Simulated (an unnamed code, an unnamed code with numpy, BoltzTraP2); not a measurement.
# Strain and the band edges of KRbBr2 (invented, alpha-NaFeO2 type), part 2 of 2

Aim: how do the band edges of KRbBr2 (invented, alpha-NaFeO2 type) move and split under small strains? The cell was relaxed beforehand at this level; its volume lies 1.8 % over that of the starting entry.

unnamed code; DFT PBE, scalar-relativistic, plane waves, PAW.

So far. Step 5 (Strained cell: uniform, -0.5 %): The pressure is 0.20 GPa.

**8. Strained cell: along z, +0.5 %**

A stretch along z gives the potentials and stresses for that axis.

The cell differs from the one that the last finished run ended in (a 8.408 → 8.449 Å, b 8.408 → 8.449 Å, c 8.412 → 8.449 Å).

The input, input.yaml:

```yaml
crystal:
  lattice:
    - [2.4246347581, 1.3998636981, 7.9718623479]
    - [-2.4246347581, 1.3998636981, 7.9718623479]
    - [0.0, -2.7997268927, 7.9718624372]
  atoms:
    - { symbol: K, position: [1.0, 0.0, 0.0] }
    - { symbol: Rb, position: [0.5, 0.5, 0.5] }
    - { symbol: Br, position: [0.2538333412, 0.2538333412, 0.2538333412] }
    - { symbol: Br, position: [0.7461666588, 0.7461666588, 0.7461666588] }
kpoints:
  mp_grid: { grid: [6, 6, 6] }
hamiltonian:
  xc: pbe
scf:
  occupations: { method: gaussian, width: 0.01 }
  n_extra_bands: 7
output:
  forces: true
  stress: true
  eigenvalues: true
  eigenstates: { kpoints: [[0.0, 0.0, 0.0], [0.0, 0.0, 0.0]] }
  write_potential: true
  volumetric_format: npy
relax:
  adjacent_minimum: "off"
  f_tol: 0.002
  max_steps: 30
```

On the command line:

```console
dft run input.yaml --threads 2 --pin off --max-ram 5120MiB --backend cpu --events-out ev --progress --plain --runs-dir out
```

Numbers of over 12 decimals in the logs are rounded to 6 here.

The program printed:

```text
[...]
Crystal: 4 atoms, lattice volume = 162.347 Å³
Basis set: ecut = 420 eV, 3189 PW (Γ), FFT grids on a1−a2, a2, −a2+a3, exchange–correlation on 72×120×72 points (8 copies of the dense FFT grid, shifted against one another)
Bands: 23, of which v1, the nominal top of the filled ones, is band 16 counted from 1 (15 counted from 0)
Symmetry: 12 space group operations
[...]
--- Relaxed structure (1 steps of the walk, 1 accepted, 0 SCFs on fresh bases) ---
  F+E_penalty+E_count = -10378.56445554 eV   max|allowed force component| = 1.481e-3 eV/Å
  atoms:
    - { symbol: K, position: [1.0, -5.551115123125783e-17, 0.0] }
    - { symbol: Rb, position: [0.5, 0.5, 0.500000] }
    - { symbol: Br, position: [0.2538333412, 0.2538333412, 0.253833] }
    - { symbol: Br, position: [0.7461666588, 0.7461666588, 0.746167] }
[key lines of the parts left out:]
SCF converged after 6 iterations
Free energy (F): -10378.564456 eV
Fermi energy:    2.856465 eV
P = ⅓ Tr σ = -0.0633 GPa (-0.633 kbar)
```

Run time: 3.7 s. Hardware: 2 threads of Arm Neoverse V2, shared host; peak memory 0.45 GiB.

From the run's Fermi level; bands 1 to 16 are filled. Levels at the listed points:

| k1 | k2 | k3 | band 14 (eV) | band 15 (eV) | band 16 (eV) | band 17 (eV) | band 18 (eV) | band 19 (eV) |
| --- | --- | --- | --- | --- | --- | --- | --- | --- |
| 0 | 0 | 0 | -2.115 | -2.112 | -2.112 | 2.112 | 4.425 | 5.076 |
| 0 | 0 | 0 | -2.115 | -2.112 | -2.112 | 2.112 | 4.425 | 5.076 |

**9. Strained cell: along z, -0.5 %**

The same strain reversed: the difference of the two runs gives the linear term.

The cell differs from the one that the last finished run ended in (a 8.449 → 8.374 Å, b 8.449 → 8.374 Å, c 8.449 → 8.374 Å, α 33.4 → 33.7°, β 33.4 → 33.7°, γ 33.4 → 33.7°).

input.yaml: that of step 8 with these lines changed.

```diff
@@ -2,5 +2,5 @@
   lattice:
-    - [2.4246347581, 1.3998636981, 7.9718623479]
-    - [-2.4246347581, 1.3998636981, 7.9718623479]
-    - [0.0, -2.7997268927, 7.9718624372]
+    - [2.4246347581, 1.3998636981, 7.8925403345]
+    - [-2.4246347581, 1.3998636981, 7.8925403345]
+    - [0.0, -2.7997268927, 7.8925404229]
   atoms:
```

The program printed:

```text
[...]
Crystal: 4 atoms, lattice volume = 160.731 Å³
Basis set: ecut = 420 eV, 3105 PW (Γ), FFT grids on a1−a2, a2, −a2+a3, exchange–correlation on 72×120×72 points (8 copies of the dense FFT grid, shifted against one another)
Bands: 23, of which v1, the nominal top of the filled ones, is band 16 counted from 1 (15 counted from 0)
Symmetry: 12 space group operations
[...]
--- Relaxed structure (1 steps of the walk, 1 accepted, 0 SCFs on fresh bases) ---
  F+E_penalty+E_count = -10378.56444225 eV   max|allowed force component| = 1.946e-3 eV/Å
  atoms:
    - { symbol: K, position: [1.000000, 1.6653345369377348e-16, 0.0] }
    - { symbol: Rb, position: [0.500000, 0.500000, 0.500000] }
    - { symbol: Br, position: [0.253833, 0.253833, 0.2538333412] }
    - { symbol: Br, position: [0.746167, 0.746167, 0.7461666588] }
[key lines of the parts left out:]
SCF converged after 6 iterations
Free energy (F): -10378.564442 eV
Fermi energy:    2.935693 eV
P = ⅓ Tr σ = 0.0640 GPa (0.640 kbar)
```

It took 3.6 s on 2 threads; peak memory 0.45 GiB; 7 s of CPU time.

From the run's Fermi level; bands 1 to 16 are filled. Levels at the listed points:

| k1 | k2 | k3 | band 14 (eV) | band 15 (eV) | band 16 (eV) | band 17 (eV) | band 18 (eV) | band 19 (eV) |
| --- | --- | --- | --- | --- | --- | --- | --- | --- |
| 0 | 0 | 0 | -2.135 | -2.135 | -2.12 | 2.12 | 4.433 | 5.118 |
| 0 | 0 | 0 | -2.135 | -2.135 | -2.12 | 2.12 | 4.433 | 5.118 |

**10. Deformation potentials**

Levels of different cells share no zero. Differences between bands need none; single edges are taken against a deep semicore band.

This step: DFT PBE, scalar-relativistic, plane waves, PAW (unnamed code with numpy post-processing).

This step gave:

```yaml
modulus_for_uniform_scaling_voigt: 12.6 GPa
conduction_volume_potential: 0.06 eV, from the deepest semicore band
valence_volume_potential: 2.466 eV, from the deepest semicore band
longitudinal_constants: 21.1, 21.1, 19.1 GPa, along x, y and z of the run's Cartesian frame, ions relaxed
bulk_modulus: 12.6 GPa
volume_deformation_potential_of_the_gap: -2.407 eV, dE_gap/dlnV
pressure_coefficient_of_the_gap: 190.9 meV/GPa
```

Central differences at +-0.005; hydro per unit volume strain; mean over a degenerate set; potential at the nuclei: smooth potential under a Gaussian of 0.2 Å, mean over atoms; neither reference gives absolute potentials; axial rows are left out, since a level close to the edge can cross it under strain. Deformation, by row:

| strain | band | point | kx (Å⁻¹) | ky (Å⁻¹) | kz (Å⁻¹) | dE/d(strain), from the electrostatic potential at the nuclei (eV) | the same from the deepest semicore band (eV) | lowest branch less the mean (eV) | highest branch less the mean (eV) |
| --- | --- | --- | --- | --- | --- | --- | --- | --- | --- |
| hydro | conduction | Γ | 0 | 0 | 0 | - | 0.06 | - | - |
| hydro | valence | Γ | 0 | 0 | 0 | - | 2.466 | - | - |

One per cent more volume, by uniform scaling, moves the gap of 4.23 eV by -24 meV.

**11. What came out**

```json
{
 "modulus for uniform scaling (Voigt)": "12.6 GPa",
 "conduction volume potential": "0.06 eV, from the deepest semicore band",
 "valence volume potential": "2.466 eV, from the deepest semicore band",
 "longitudinal constants": "21.1, 21.1, 19.1 GPa, along x, y and z of the run's Cartesian frame, ions relaxed",
 "bulk modulus": "12.6 GPa",
 "volume deformation potential of the gap": "-2.407 eV, dE_gap/dlnV",
 "pressure coefficient of the gap": "190.9 meV/GPa"
}
```

In words: The gap changes by -2.41 eV per unit of uniform volume strain, and by 191 meV per GPa of hydrostatic pressure. Uniform shrinking of the cell opens the gap. Differences between bands need no reference. Shifts of a single edge depend on the reference, and the one used here is not absolute. Spin–orbit coupling is left out, which can shift and split bands of the heavier elements. The structure was built on a prototype and is not known to exist; its stability against other structures was not tested.

[Launcher and loader lines and one remark on files are left out of these logs.]

[Logs are printed without paths, hosts, clocks, repeated set-up lines and the standing remarks that a program may print on its own settings, such as how far it seeks lower states.]

[Hosts, paths, dates, database ids (printed as entryN), source tags and the programs' standing remarks are cut or masked in the printed files.]
